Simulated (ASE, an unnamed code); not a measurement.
# SiC(10-10)/MgS(100) interface (76 atoms): cheaper and dearer calculations compared, part 2 of 3

One fixed geometry of SiC(10-10)/MgS(100) interface (76 atoms) is solved on a ladder of settings. A setting counts as converged where the r.m.s. difference of forces stays under 1 % of the r.m.s. force.

unnamed code; Kohn-Sham DFT, PBE, PAW (set soft_2), plane waves.

The cell: 24 Si, 24 C, 14 Mg and 14 S. The host structure and its lattice constant were typed by rule, without a check against the phase diagram.

So far. Step 3 (Cutoff 500 eV): Forces differ from the reference by 0.21 meV/Å r.m.s., 0.021 % of their size, well within a tolerance of 1 %; the energy by -0.97 meV/atom. Step 4 (Support functions low): Forces differ from the reference by 0.61 meV/Å r.m.s., 0.058 % of their size, well within a tolerance of 1 %; the energy by -1.3 meV/atom. It took 19 s and 13 cycles; the reference's time can't be set against it, since the two runs asked for unlike analyses.

### Step 5. Spin polarised

Spin is switched on, but no starting moments are typed.

This step: Kohn-Sham DFT, PBE, PAW (set soft_2), plane waves (unnamed code).

The input, input.yaml:

```yaml
crystal:
  lattice:
    - [11.8227, 0.0, 0.0]
    - [-1.10952, 7.88027, 0.0]
    - [0.0, 0.0, 10.74772]
  atoms:
    [... the 76 atom lines of step 2 ...]
kpoints:
  mp_grid: { grid: [1, 2, 1] }
hamiltonian:
  xc: pbe
scf:
  occupations: { method: fermi_dirac, width: 0.05 }
  lower_state_search: "off"
output:
  forces: true
  stress: true
  populations: intrinsic
  dos:
    method: { smearing: { sigma: 0.15 } }
    de: 0.1
    projected:
      site_lists:
        C: [C]
        Mg: [Mg]
        S: [S]
        Si: [Si]
        SiC: [0, 1, 2, 3, 4, 5, 6, 7, 8, 9, 10, 11, 12, 13, 14, 15, 16, 17, 18, 19, 20, 21, 22, 23, 24, 25, 26, 27, 28, 29, 30, 31, 32, 33, 34, 35, 36, 37, 38, 39, 40, 41, 42, 43, 44, 45, 46, 47]
        MgS: [48, 49, 50, 51, 52, 53, 54, 55, 56, 57, 58, 59, 60, 61, 62, 63, 64, 65, 66, 67, 68, 69, 70, 71, 72, 73, 74, 75]
  eigenvalues: true
magnetization:
  spin_polarized: true
```

On the command line:

```sh
$ dft run input.yaml --threads 8 --pin off --max-ram 15872MiB --backend cpu --events-out ev --progress --plain --runs-dir out
```

Numbers of over 12 decimals in the logs are rounded to 6 here.

Output:

```text
[...]
Crystal: 76 atoms, lattice volume = 1001.323 Å³
Basis set: ecut = 420 eV, 19535 PW (Γ), exchange–correlation on 160×108×144 points (8 copies of the dense FFT grid, shifted against one another)
Bands: 284, of which v1, the nominal top of the filled ones, is band 208 counted from 1 (207 counted from 0)
Symmetry: 1 space group operations
[...]
k-points: 2
[...]
SCF iter   1: F=—  HF=-60883.606990 eV  |F-HF|=—  |Δ(HF+E_count)|=         —  Δρ=4.80e-2 (↑4.80e-2 ↓4.80e-2)  dr2=1.25e2  dr2_m=0.00e0  M=0.000 μB ∫|m|=0.000 μB  β_m=0.30  ethr=3.10e-3  ⟨swp⟩=7.0  Hψ=2708  notcnv=0  defer=47
[...]
spin=Collinear: Kerker preconditioning applied to the charge; magnetization (m = ρ↑ − ρ↓) channel mixes plain (no charge-response kernel on spin).
SCF iter   2: F=—  HF=-60863.537085 eV  |F-HF|=—  |Δ(HF+E_count)|=    2.01e1  Δρ=2.96e-2 (↑2.96e-2 ↓2.96e-2)  dr2=4.85e1  dr2_m=0.00e0  M=0.000 μB ∫|m|=0.000 μB  β_m=0.52  ethr=3.10e-3  ⟨swp⟩=2.5  Hψ=949  notcnv=0  defer=126
SCF iter   3: F=—  HF=-60852.260211 eV  |F-HF|=—  |Δ(HF+E_count)|=    1.13e1  Δρ=8.88e-3 (↑8.88e-3 ↓8.88e-3)  dr2=6.80e0  dr2_m=0.00e0  M=0.000 μB ∫|m|=0.000 μB  β_m=0.69  ethr=3.10e-3  ⟨swp⟩=3.5  Hψ=790  notcnv=0  defer=126
[...]
SCF iter  33: F=-60851.338411 eV  HF=-60851.338411 eV  |F-HF|=1.30e-9  |Δ(HF+E_count)|=   4.42e-9  Δρ=3.42e-7 (↑1.75e-7 ↓3.42e-7)  dr2=2.17e-9  dr2_m=4.59e-10  M=0.723 μB ∫|m|=1.136 μB  β_m=1.00  ethr=1.00e-12  ⟨swp⟩=1.0  Hψ=2678  notcnv=0
SCF iter  34: F=-60851.338411 eV  HF=-60851.338411 eV  |F-HF|=7.28e-10  |Δ(HF+E_count)|=   3.25e-9  Δρ=2.34e-7 (↑2.19e-7 ↓2.34e-7)  dr2=1.35e-9  dr2_m=3.53e-10  M=0.723 μB ∫|m|=1.136 μB  ethr=1.00e-12  ⟨swp⟩=1.0  Hψ=2686  notcnv=0
SCF 1 converged in 34 iterations: F = -60851.338411 eV  dr2 = 1.35e-9
[...]
SCF converged after 34 iterations
Magnetization: 0.7231 μB (208.3615 up, 207.6385 down)
Absolute magnetization: 1.1380 μB (∫|ρ↑−ρ↓|, with the PAW one-centre terms)
[...]
Per-site moments (μB) at R_I (Å): [(-0.00165955, 0.771444), (-0.000678609, 0.768517), (5.209811988287321e-6, 0.773002), (0.00367931, 0.776912), (3.70556784146675e-5, 0.768667), [...]
Free energy (F): -60851.338411 eV
[...]
Internal energy: -60851.182838 eV  (E = F + TS)
E sigma→0 (E₀):  -60851.260624 eV
Entropy (-TS):   -0.155573 eV (-2.047 meV/atom)
Fermi energy:    9.041784 eV
[...]
Σ components = -60851.338411   (vs F -60851.338411, Δ=0.00e0)
--- Forces (eV/Å), atoms counted from 1 ---
  atom   1  Si     1.33356451     0.42629327     1.99389584
  atom   2  C     -0.71189295    -0.62318577    -1.56252471
  atom   3  Si     0.92604539    -0.48085955    -2.00091004
  atom   4  C      0.58004644    -1.72396376     0.96534436
[...]
atom  76  S     -0.00178743    -0.39691296     0.98518967
  max |Σ_I F_I| component: 2.31e-5 eV/Å
--- Stress (GPa, compression-positive) ---
        0.977540       0.015732       0.152352
        0.015731       3.881095      -0.176052
        0.152352      -0.176053       5.347428
  P = ⅓ Tr σ = 3.4020 GPa (34.020 kbar)
--- Band table (eV) ---
[...]
--- intrinsic populations: 76 sites ---
  site symbol       q [e]    m [muB]
     0     Si      3.2924    -0.0065
     1      C      5.0309    -0.0007
     2     Si      2.9745    -0.0001
[...]
75      S      6.9044    -0.0242
  spilling = 0.000000 (of n_electrons = 416.000000)
```

Run time: 17 s. Hardware: 8 threads of AMD EPYC 9R45, shared host; peak memory 4.6 GiB; 2.2 min of CPU time.

The program notes that spin was on with no starting moments.

Keys that differ from the reference: magnetization.spin_polarized = true and scf.lower_state_search = "off".

Forces differ from the reference by 7.3 meV/Å r.m.s., 0.69 % of their size; the energy by -0.052 meV/atom. It took 17 s and 34 cycles; the reference's time can't be set against it, since the two runs asked for unlike analyses.

The run gave:

```
free energy                             : -60851.3384 eV
free energy per atom                    : -800.6755 eV/atom
SCF cycles                              : 34
pressure                                : 3.402 GPa
r.m.s. force component                  : 1.045 eV/Å
longest force                           : 3.08 eV/Å
Fermi energy                            : 9.042 eV
levels partly filled by over 2 per cent : 13
total moment                            : 0.7231 μB
absolute moment                         : 1.138 μB
```

Length of the force by element:

```csv
element,coordination,atoms,mean length of the force (eV/Å),spread,least,most
C,all,24,1.62,0.612,0.366,2.89
Mg,all,14,1.35,0.591,0.550,2.64
S,all,14,1.13,0.422,0.394,2.11
Si,all,24,2.23,0.568,0.922,3.08
```

Intrinsic-atomic-orbital charges by element:

```csv
element,coordination,atoms,mean charge (e),spread,least,most
C,all,24,-1.05,0.0853,-1.24,-0.896
Mg,all,14,1.44,0.0183,1.41,1.47
S,all,14,-1.08,0.093,-1.26,-0.904
Si,all,24,0.839,0.199,0.468,1.03
```

By region:

```csv
region,atoms,mean length of the force (eV/Å),net charge (e)
SiC,48,1.92,-5.03
MgS,28,1.24,5.03
```

Magnetic moments by element:

```csv
element,coordination,atoms,mean moment (μB),spread,least,most
C,all,24,0.0039,0.0158,-0.0265,0.0684
Mg,all,14,0.0034,0.0055,1.0e-4,0.0206
S,all,14,0.0073,0.0165,-0.0129,0.0616
Si,all,24,0.0033,0.0084,-0.002,0.0388
```

States in the cell by windows of 1 eV, zero at the Fermi level; the larger projections on atomic orbitals stand beside the total:

```csv
from (eV),to (eV),total up,total down,SiC,C p,MgS,S p,Si p
-18,-16,0.0,0.0,0.0,0.0,0.0,0.0,0.0
-16,-15,2.0,2.0,3.2,0.1,0.7,0.0,0.5
-15,-14,6.7,6.7,7.3,0.6,6.0,0.1,2.1
-14,-13,10.2,10.1,9.3,0.7,11.0,0.1,3.0
-13,-12,8.5,8.5,10.5,0.8,6.4,0.1,3.0
-12,-11,6.8,6.7,11.2,0.8,2.3,0.2,3.1
-11,-10,3.8,3.9,7.3,0.3,0.4,0.1,2.3
-10,-9,0.3,0.3,0.5,0.2,0.0,0.0,0.1
-9,-8,6.9,6.8,12.3,5.6,1.3,0.9,2.0
-8,-7,6.9,7.0,12.5,5.7,1.4,1.0,2.3
-7,-6,11.3,11.2,15.7,7.6,6.6,5.4,4.9
-6,-5,15.0,15.0,15.4,8.2,14.3,12.1,4.9
-5,-4,16.5,16.5,19.5,11.4,12.9,11.8,6.0
-4,-3,19.2,19.2,20.3,13.3,17.4,16.7,5.6
-3,-2,18.8,18.9,21.4,15.2,15.4,14.9,5.2
-2,-1,8.7,8.7,12.8,9.7,4.2,3.9,2.6
-1,0,10.4,9.9,14.3,9.1,4.8,3.9,3.6
0,1,7.6,8.0,10.0,4.2,4.3,3.1,4.1
1,2,5.3,5.4,6.6,2.4,2.7,1.3,2.9
2,3,6.1,6.0,5.1,1.1,3.7,0.8,2.5
3,4,11.9,11.9,11.6,2.1,4.1,0.9,6.4
4,5,17.1,17.0,14.6,3.0,4.3,1.0,8.0
```

The stored curve holds about 303 of the 416 electrons; the rest, give or take the few that broadening carries across the Fermi level, lie in deeper levels below its range.

The levels nearest the highest filled one (over half full), pooled over k-points and spins:

```csv
level less the highest filled one (eV),occupation
-0.102,0.886
-0.0894,0.859
-0.0687,0.802
-0.0296,0.649
-0.0034,0.522
0,0.505
0.0096,0.457
0.0788,0.174
0.0943,0.134
0.144,0.054
0.167,0.035
0.189,0.023
```

### Step 6. Γ point alone

Γ alone is the cheapest sampling; it is sound only if the cell is large enough.

Changes to input.yaml since step 5:

```diff
@@ -8,3 +8,3 @@
 kpoints:
-  mp_grid: { grid: [1, 2, 1] }
+  mp_grid: { grid: [1, 1, 1] }
 hamiltonian:
@@ -13,3 +13,2 @@
   occupations: { method: fermi_dirac, width: 0.05 }
-  lower_state_search: "off"
 output:
@@ -17,3 +16,3 @@
   stress: true
-  populations: intrinsic
+  populations: true
   dos:
@@ -30,3 +29 @@
   eigenvalues: true
-magnetization:
-  spin_polarized: true
```

Output:

```text
[...]
Crystal: 76 atoms, lattice volume = 1001.323 Å³
Basis set: ecut = 420 eV, 19535 PW (Γ), exchange–correlation on 160×108×144 points (8 copies of the dense FFT grid, shifted against one another)
Bands: 284, of which v1, the nominal top of the filled ones, is band 208 counted from 1 (207 counted from 0)
Symmetry: 1 space group operations
[...]
k-points: 1
[...]
SCF iter   1: F=—  HF=-60850.774221 eV  |F-HF|=—  |Δ(HF+E_count)|=         —  Δρ=7.16e-3  dr2=1.98e0  ethr=1.77e-3  ⟨swp⟩=7.0  Hψ=1333  notcnv=0  defer=34
[...]
SCF iter  12: F=-60850.579114 eV  HF=-60850.579114 eV  |F-HF|=2.49e-8  |Δ(HF+E_count)|=   1.23e-8  Δρ=7.47e-7  dr2=2.91e-8  ethr=2.40e-11  ⟨swp⟩=11.0  Hψ=1365  notcnv=0
SCF 1 converged in 12 iterations: F = -60850.579114 eV  dr2 = 2.91e-8
[...]
SCF converged after 12 iterations
Free energy (F): -60850.579114 eV
[...]
Internal energy: -60850.365518 eV  (E = F + TS)
E sigma→0 (E₀):  -60850.472316 eV
Entropy (-TS):   -0.213597 eV (-2.810 meV/atom)
Fermi energy:    8.954701 eV
[...]
--- Forces (eV/Å), atoms counted from 1 ---
  atom   1  Si     1.48317760     0.47090973     2.12705667
  atom   2  C     -0.80309281    -0.54046382    -1.46413835
  atom   3  Si     0.95640120    -0.57785064    -2.03597752
  atom   4  C      0.63780627    -1.72850875     0.97825940
  atom   5  Si     0.14663149     0.18764974     2.66053001
  atom   6  C      1.73821718    -0.25066425    -1.17890438
  atom   7  Si    -1.76677923     0.87350982    -1.43476564
  atom   8  C      0.64146559     0.01054703     1.81618049
  atom   9  Si    -0.99135931     0.93914047     2.04714786
  atom  10  C      0.70250039     0.21039239    -1.47978569
  atom  11  Si    -0.77476470    -0.62741070    -0.02042077
  atom  12  C      0.94028401     0.45717286     1.05714884
  atom  13  Si     0.65860502    -0.65093497     1.36652222
  atom  14  C      0.04803552    -0.37841510    -1.49893044
[...]
atom  75  Mg    -0.77159155     0.65561488    -1.28826218
  atom  76  S     -0.03581374    -0.31932544     1.12816570
  max |Σ_I F_I| component: 1.31e-4 eV/Å
--- Stress (GPa, compression-positive) ---
        1.203362      -0.527456      -0.032090
       -0.527458       3.134939       0.025628
       -0.032091       0.025627       5.600112
  P = ⅓ Tr σ = 3.3128 GPa (33.128 kbar)
--- Band table (eV) ---
[...]
--- Löwdin populations: 76 sites ---
  site symbol       q [e]
     0     Si      3.2595
     1      C      4.9636
     2     Si      2.9537
[...]
75      S      6.8094
  spilling = 0.011511 (of n_electrons = 416.000000)
```

It took 2.4 s on 8 threads; peak memory 1.2 GiB.

Forces differ from the reference by 85 meV/Å r.m.s., 8.1 % of their size, far over a tolerance of 1 %; the energy by +9.9 meV/atom and the pressure by -0.097 GPa. The setting is coarser than the default on purpose.

### Step 7. Norm-conserving potentials (1143 eV)

The potentials are swapped, which tests an error that a higher cutoff doesn't remove. Both sets freeze the same number of core electrons. Besides, the cutoff goes from 420 to 1143 eV.

This step: Kohn-Sham DFT, PBE, norm-conserving pseudopotentials, plane waves (unnamed code).

Changes to input.yaml since step 6:

```diff
@@ -8,5 +8,6 @@
 kpoints:
-  mp_grid: { grid: [1, 1, 1] }
+  mp_grid: { grid: [1, 2, 1] }
 hamiltonian:
   xc: pbe
+  pseudopotentials: { kind: nc }
 scf:
```

Output:

```text
[...]
Crystal: 76 atoms, lattice volume = 1001.323 Å³
Basis set: ecut = 1142.878222 eV, 87803 PW (Γ), exchange–correlation on 270×180×240 points (8 copies of the dense FFT grid, shifted against one another)
Bands: 284, of which v1, the nominal top of the filled ones, is band 208 counted from 1 (207 counted from 0)
Symmetry: 1 space group operations
[...]
k-points: 2
[...]
SCF iter   1: F=—  HF=-33561.326163 eV  |F-HF|=—  |Δ(HF+E_count)|=         —  Δρ=9.95e-2  dr2=1.28e2  ethr=3.10e-3  ⟨swp⟩=8.0  Hψ=2906  notcnv=0  defer=73
[...]
SCF iter  16: F=—  HF=-33526.262958 eV  |F-HF|=—  |Δ(HF+E_count)|=   2.38e-8  Δρ=2.06e-6  dr2=1.24e-7  ethr=1.05e-10  ⟨swp⟩=2.0  Hψ=685  notcnv=0  defer=124
SCF iter  17: F=-33526.262958 eV  HF=-33526.262958 eV  |F-HF|=3.80e-8  |Δ(HF+E_count)|=   7.64e-9  Δρ=1.09e-6  dr2=4.47e-8  ethr=2.40e-11  ⟨swp⟩=16.5  Hψ=3654  notcnv=0
SCF 1 converged in 17 iterations: F = -33526.262958 eV  dr2 = 4.47e-8
SCF converged after 17 iterations
Free energy (F): -33526.262958 eV
[...]
Internal energy: -33526.090411 eV  (E = F + TS)
E sigma→0 (E₀):  -33526.176685 eV
Entropy (-TS):   -0.172547 eV (-2.270 meV/atom)
Fermi energy:    9.033461 eV
[...]
Σ components = -33526.262958   (vs F -33526.262958, Δ=0.00e0)
--- Forces (eV/Å), atoms counted from 1 ---
  atom   1  Si     1.33837313     0.42704332     1.97612616
  atom   2  C     -0.71221519    -0.63015565    -1.55315813
  atom   3  Si     0.92120074    -0.48029745    -1.99723848
  atom   4  C      0.57379748    -1.71537634     0.96430760
[...]
atom  76  S      0.00467605    -0.40137016     0.96681186
  max |Σ_I F_I| component: 2.47e-4 eV/Å
--- Stress (GPa, compression-positive) ---
        1.108300      -0.008732       0.151841
       -0.008732       4.018085      -0.178416
        0.151841      -0.178416       5.380048
  P = ⅓ Tr σ = 3.5021 GPa (35.021 kbar)
--- Band table (eV) ---
[...]
--- Löwdin populations: 76 sites ---
  site symbol       q [e]
     0     Si      3.2262
     1      C      5.0010
     2     Si      2.9212
[...]
75      S      6.7903
  spilling = 0.011564 (of n_electrons = 416.000000)
```

The job ended after 18 s (8 threads; peak memory 10 GiB).

Forces differ from the reference by 7.8 meV/Å r.m.s., 0.75 % of their size; the pressure by +0.092 GPa. It took 18 s and 17 cycles; the reference's time can't be set against it, since the two runs asked for unlike analyses.

### Step 8. Accuracy high

The program's preset is set to high. The cutoff stays at 420 eV, so this doesn't test the plane-wave basis.

This step: Kohn-Sham DFT, PBE, PAW (set soft_2), plane waves (unnamed code).

Changes to input.yaml since step 7:

```diff
@@ -11,3 +11,2 @@
   xc: pbe
-  pseudopotentials: { kind: nc }
 scf:
@@ -19,3 +18,3 @@
   dos:
-    method: { smearing: { sigma: 0.15 } }
+    method: { smearing: { sigma: 0.1 } }
     de: 0.1
@@ -30 +29,2 @@
   eigenvalues: true
+accuracy: high
```

Output:

```text
[...]
Crystal: 76 atoms, lattice volume = 1001.323 Å³
Basis set: ecut = 420 eV, 19535 PW (Γ), exchange–correlation on 180×128×162 points (8 copies of the dense FFT grid, shifted against one another)
Bands: 284, of which v1, the nominal top of the filled ones, is band 208 counted from 1 (207 counted from 0)
Symmetry: 1 space group operations
[...]
k-points: 2
[...]
SCF iter   1: F=—  HF=-60851.482156 eV  |F-HF|=—  |Δ(HF+E_count)|=         —  Δρ=6.35e-3  dr2=1.36e0  ethr=1.77e-3  ⟨swp⟩=6.5  Hψ=2554  notcnv=0  defer=82
[...]
SCF iter  13: F=—  HF=-60851.334449 eV  |F-HF|=—  |Δ(HF+E_count)|=  8.59e-10  Δρ=1.50e-7  dr2=1.32e-9  ethr=1.41e-12  ⟨swp⟩=2.0  Hψ=833  notcnv=0
SCF iter  14: F=-60851.334449 eV  HF=-60851.334449 eV  |F-HF|=1.46e-10  |Δ(HF+E_count)|=  1.75e-10  Δρ=6.24e-8  dr2=1.80e-10  ethr=1.00e-12  ⟨swp⟩=3.0  Hψ=1412  notcnv=0
SCF 1 converged in 14 iterations: F = -60851.334449 eV  dr2 = 1.80e-10
[...]
SCF converged after 14 iterations
Free energy (F): -60851.334449 eV
[...]
Internal energy: -60851.162573 eV  (E = F + TS)
E sigma→0 (E₀):  -60851.248511 eV
Entropy (-TS):   -0.171876 eV (-2.262 meV/atom)
Fermi energy:    9.040650 eV
[...]
Σ components = -60851.334449   (vs F -60851.334449, Δ=0.00e0)
--- Forces (eV/Å), atoms counted from 1 ---
  atom   1  Si     1.33084217     0.42982135     1.99436079
  atom   2  C     -0.71246494    -0.62598950    -1.56265044
  atom   3  Si     0.92725706    -0.48162913    -2.00122202
  atom   4  C      0.57939073    -1.72321107     0.97004485
[...]
atom  76  S      0.00320709    -0.40216009     0.97247825
  max |Σ_I F_I| component: 1.85e-6 eV/Å
--- Stress (GPa, compression-positive) ---
        0.975067       0.002577       0.145037
        0.002576       3.892584      -0.176510
        0.145037      -0.176511       5.362216
  P = ⅓ Tr σ = 3.4100 GPa (34.100 kbar)
--- Band table (eV) ---
[...]
--- Löwdin populations: 76 sites ---
  site symbol       q [e]
     0     Si      3.2529
     1      C      4.9642
     2     Si      2.9499
[...]
75      S      6.8030
  spilling = 0.011463 (of n_electrons = 416.000000)
```

Wall time 5.3 s (8 threads); peak memory 3.1 GiB; 38 s of CPU time.

Forces differ from the reference by 0.011 meV/Å r.m.s., 0.0011 % of their size, well within a tolerance of 1 %.

### Step 9. Dispersion D4

Semilocal functionals miss long-range dispersion, so a term for it is added. Such a term doesn't depend on the density, so the levels stay.

This step: Kohn-Sham DFT, PBE+D4, PAW (set soft_2), plane waves (unnamed code).

Changes to input.yaml since step 8:

```diff
@@ -11,2 +11,3 @@
   xc: pbe
+  dispersion: d4
 scf:
@@ -18,3 +19,3 @@
   dos:
-    method: { smearing: { sigma: 0.1 } }
+    method: { smearing: { sigma: 0.15 } }
     de: 0.1
@@ -29,2 +30 @@
   eigenvalues: true
-accuracy: high
```

Output:

```text
[...]
Crystal: 76 atoms, lattice volume = 1001.323 Å³
Basis set: ecut = 420 eV, 19535 PW (Γ), exchange–correlation on 160×108×144 points (8 copies of the dense FFT grid, shifted against one another)
Bands: 284, of which v1, the nominal top of the filled ones, is band 208 counted from 1 (207 counted from 0)
Symmetry: 1 space group operations
[...]
k-points: 2
[...]
SCF iter   1: F=—  HF=-60875.075495 eV  |F-HF|=—  |Δ(HF+E_count)|=         —  Δρ=6.35e-3  dr2=1.36e0  ethr=1.77e-3  ⟨swp⟩=6.5  Hψ=2554  notcnv=0  defer=82
[...]
SCF iter  10: F=—  HF=-60874.929109 eV  |F-HF|=—  |Δ(HF+E_count)|=   1.07e-7  Δρ=1.69e-6  dr2=1.66e-7  ethr=2.21e-10  ⟨swp⟩=2.0  Hψ=862  notcnv=0  defer=124
SCF iter  11: F=-60874.929109 eV  HF=-60874.929109 eV  |F-HF|=3.13e-8  |Δ(HF+E_count)|=   1.69e-8  Δρ=6.90e-7  dr2=3.50e-8  ethr=2.40e-11  ⟨swp⟩=12.0  Hψ=2793  notcnv=0
WARN: dispersion: an atom stands within reach of a switch of its C6 between two reference coordination numbers of its element: through that C6 alone, e_disp changes by 0.025 eV or more while the distances to its neighbours run over a stretch of 0.05 Å that contains this geometry (sites counted from 0 in the run's list of atoms or, [...]
SCF 1 converged in 11 iterations: F = -60874.929109 eV  dr2 = 3.50e-8
[...]
SCF converged after 11 iterations
Free energy (F): -60874.929109 eV
[...]
Internal energy: -60874.757233 eV  (E = F + TS)
E sigma→0 (E₀):  -60874.843171 eV
Entropy (-TS):   -0.171876 eV (-2.262 meV/atom)
Fermi energy:    9.040647 eV
[...]
Σ components = -60874.929109   (vs F -60874.929109, Δ=0.00e0)
--- Forces (eV/Å), atoms counted from 1 ---
  atom   1  Si     1.33289685     0.41478945     2.01586886
  atom   2  C     -0.70315774    -0.62127215    -1.54996111
  atom   3  Si     0.91783958    -0.47829012    -1.97995010
  atom   4  C      0.57423498    -1.70956653     1.02933896
[...]
atom  76  S     -0.05803851    -0.39452979     0.78930601
  max |Σ_I F_I| component: 9.70e-5 eV/Å
--- Stress (GPa, compression-positive) ---
       -2.319886      -0.016597       0.216545
       -0.016599       0.652158      -0.117295
        0.216545      -0.117295       2.585867
  P = ⅓ Tr σ = 0.3060 GPa (3.060 kbar)
--- Band table (eV) ---
[...]
--- Löwdin populations: 76 sites ---
  site symbol       q [e]
     0     Si      3.2529
     1      C      4.9642
     2     Si      2.9499
[...]
75      S      6.8030
  spilling = 0.011463 (of n_electrons = 416.000000)
```

It took 4.9 s on 8 threads; peak memory 3 GiB.

The program notes that the dispersion model switches parameters near this geometry.

Forces differ from the reference by 58 meV/Å r.m.s., 5.5 % of their size; the pressure by -3.1 GPa. The program warns that the dispersion model switches parameters near this geometry, so part of the change in forces and pressure may be an artefact.

(Part 2 of 3 ends here.)

[Logs are printed without paths, hosts, clocks, repeated set-up lines and the standing remarks that a program may print on its own settings, such as how far it seeks lower states.]

[Hosts, paths, dates, database ids (printed as entryN), source tags and the programs' standing remarks are cut or masked in the printed files.]
